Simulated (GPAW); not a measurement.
# ZrS2 (1T monolayer): G0W0 on several meshes in GPAW

How does the mesh move the gap of ZrS2 (1T monolayer)?

Calculated with GPAW 26.7.0; LDA and many-body steps on it, plane waves.

Report form: the programs' logs are mostly left out.

### 1. The structure

The cell holds 3 atoms: 1 Zr and 2 S. Cell: a = 3.596 Å, b = 3.596 Å, c = 14.300 Å, α = 90.0°, β = 90.0°, γ = 120.0°. Vacuum lies along c.

Coordinates:

```xyz
3
Lattice="3.5958 0.0000 0.0000 -1.7979 3.1140 0.0000 0.0000 0.0000 14.3000" Properties=species:S:1:pos:R:3
Zr    0.0000    0.0000    7.1500
S     0.0000    2.0760    8.5900
S     1.7979    1.0380    5.7100
```

The structure was relaxed with LDA. The runs that relaxed it are not among those shown.

### 2. Empty states on the mesh, 12×12×1 mesh, 373 bands

This step: GPAW 26.7.0; DFT, LDA, plane waves, PAW.

The sums over transitions need many empty states on a uniform mesh; this step solves for them.

run.py reads:

```python
import json
import numpy as np
from gpaw.mpi import world
from gpaw import GPAW

calc = GPAW('gs.gpw').fixed_density(kpts={'size': (12, 12, 1), 'gamma': True},
    parallel={'domain': 1, 'band': 1},
    txt='nscf.txt')
calc.diagonalize_full_hamiltonian(nbands=373)
calc.write('full.gpw', mode='all')
res = {}
kpts = calc.get_ibz_k_points()
res['kpts'] = kpts
res['eigenvalues'] = [calc.get_eigenvalues(kpt=k) for k in range(len(kpts))]
res['n_electrons'] = calc.get_number_of_electrons()

if world.rank == 0:
    with open('result.json', 'w') as f:
        json.dump(res, f, default=lambda x: x.tolist())
```

Launch:

```
mpirun -n 16 gpaw python run.py
```

Wall time 1.8 min (16 MPI ranks of Arm Neoverse V2, shared host); peak memory 15 GiB.

Numbers from this step:

| Property | Result |
| --- | --- |
| gap | 0.9490 eV |
| k of the valence top | 0, 0, 0 |
| k of the conduction bottom | 0.5, 0.5, 0 |
| least direct gap | 1.562 eV |
| k points computed | 19 |
| lowest point of the top converged band, above the valence top | 97.6629 eV |

On this mesh the gap is 0.949 eV.

### 3. 12×12×1

Now the one-shot GW correction: screening in the RPA, then the self-energy of the levels asked for.

This step: G0W0 on LDA, plane waves, PAW.

run.py reads:

```python
import json
import numpy as np
from gpaw.mpi import world
from gpaw.response.g0w0 import G0W0

gw = G0W0('full.gpw',
    filename='gw',
    kpts=[0, 18],
    bands=(10, 14),
    ecut=60,
    nbands=168,
    truncation='2D',
    integrate_gamma='sphere',
    q0_correction=True,
    frequencies={'type': 'nonlinear', 'domega0': 0.15, 'omega2': 15.0},
    eta=0.1,
    nblocksmax=True)
gw.calculate()
res = {mode: {k: v for k, v in r.items() if k != 'sigma_eskwn'}
       for mode, r in gw.all_results.items()}

if world.rank == 0:
    with open('result.json', 'w') as f:
        json.dump(res, f, default=lambda x: x.tolist())
```

Launch:

```
mpirun -n 16 gpaw python run.py
```

The job ended after 3 min (16 MPI ranks; peak memory 5.6 GiB; 46 min of CPU time).

This step gave:

```
G0W0 gap on the points computed              : 2.351 eV
least direct G0W0 gap on the computed points : 3.192 eV
Z at the valence top                         : 0.7293
Z at the conduction bottom                   : 0.7329
starting gap on the mesh                     : 0.9490 eV
k of the valence top                         : 0, 0, 0
k of the conduction bottom                   : 0.5, 0.5, 0
```

The gap on the mesh goes from 0.95 eV to 2.35 eV, a correction of +1.40 eV.

### 4. Empty states on the mesh, 6×6×1 mesh, 178 bands

This step: DFT, LDA, plane waves, PAW.

run.py reads:

```python
import json
import numpy as np
from gpaw.mpi import world
from gpaw import GPAW

calc = GPAW('gs.gpw').fixed_density(kpts={'size': (6, 6, 1), 'gamma': True},
    nbands=207,
    convergence={'bands': 178},
    txt='nscf.txt')
calc.write('full.gpw', mode='all')
res = {}
kpts = calc.get_ibz_k_points()
res['kpts'] = kpts
res['eigenvalues'] = [calc.get_eigenvalues(kpt=k) for k in range(len(kpts))]
res['n_electrons'] = calc.get_number_of_electrons()

if world.rank == 0:
    with open('result.json', 'w') as f:
        json.dump(res, f, default=lambda x: x.tolist())
```

Launch:

```
mpirun -n 16 gpaw python run.py
```

The job ended after 17 s (16 MPI ranks; peak memory 2.6 GiB; 4.3 min of CPU time).

Numbers from this step:

```
gap                                                           : 0.9490 eV
k of the valence top                                          : 0, 0, 0
k of the conduction bottom                                    : 0.5, 0.5, 0
least direct gap                                              : 1.562 eV
k points computed                                             : 7
lowest point of the top converged band, above the valence top : 58.2148 eV
```

On this mesh the gap is 0.949 eV.

### 5. 6×6×1

This step: G0W0 on LDA, plane waves, PAW.

run.py reads:

```python
import json
import numpy as np
from gpaw.mpi import world
from gpaw.response.g0w0 import G0W0

gw = G0W0('full.gpw',
    filename='gw',
    kpts=[0, 6],
    bands=(10, 14),
    ecut=60,
    nbands=168,
    truncation='2D',
    integrate_gamma='sphere',
    q0_correction=True,
    frequencies={'type': 'nonlinear', 'domega0': 0.15, 'omega2': 15.0},
    eta=0.1,
    nblocksmax=True)
gw.calculate()
res = {mode: {k: v for k, v in r.items() if k != 'sigma_eskwn'}
       for mode, r in gw.all_results.items()}

if world.rank == 0:
    with open('result.json', 'w') as f:
        json.dump(res, f, default=lambda x: x.tolist())
```

Launch:

```
mpirun -n 16 gpaw python run.py
```

It took 27 s on 16 MPI ranks; peak memory 5.2 GiB; 6.4 min of CPU time.

Numbers from this step:

```yaml
g0w0_gap_on_the_points_computed: 2.397 eV
least_direct_g0w0_gap_on_the_computed_points: 3.237 eV
z_at_the_valence_top: 0.7261
z_at_the_conduction_bottom: 0.7251
starting_gap_on_the_mesh: 0.9490 eV
k_of_the_valence_top: 0, 0, 0
k_of_the_conduction_bottom: 0.5, 0.5, 0
```

Against G0W0 in GPAW (12×12×1 mesh, 168 bands, screening to 60 eV, full frequency, Hilbert transform), the gap moves by +0.047 eV.

### 6. Side by side

Times are wall times on 16 MPI ranks of Arm Neoverse V2, shared host, good to a factor of about two.

```csv
run,mesh,bands,screening cutoff (eV),DFT gap (eV),gap on the mesh (eV),direct (eV),time
12×12×1,12×12×1,168,60,0.949,2.351,3.192,3 min
6×6×1,6×6×1,168,60,0.949,2.397,3.237,27 s
```

### 7. Results

| Quantity | Value |
| --- | --- |
| 12×12×1 | 2.351 eV |
| 6×6×1 | 2.397 eV |
| known limits | not at the basis limit; no spin-orbit coupling |

**Reading.** 6×6×1: +0.047 eV against 12×12×1. Bands and cutoff are finite, so the gap is not at the basis limit. The miss can reach some tenths of an eV and take either sign; the mesh is an error of its own. These stock PAW sets were not made for GW. In the G0W0 runs levels were corrected at 2 k points alone, so a gap called «on the mesh» is the least over those, and an edge elsewhere would be missed. The many-body steps are scalar-relativistic: spin-orbit coupling is not in them.

[Paths, hosts, dates, memory and timing lines, banners, echoed tables and standing remarks are left out of the program output.]

[Logs are printed without paths, hosts, clocks, repeated set-up lines and the standing remarks that a program may print on its own settings, such as how far it seeks lower states.]

[Runs of the session that timed out or met a known fault of the program may be left out.]

[Hosts, paths, dates, database ids (printed as entryN), source tags and the programs' standing remarks are cut or masked in the printed files.]
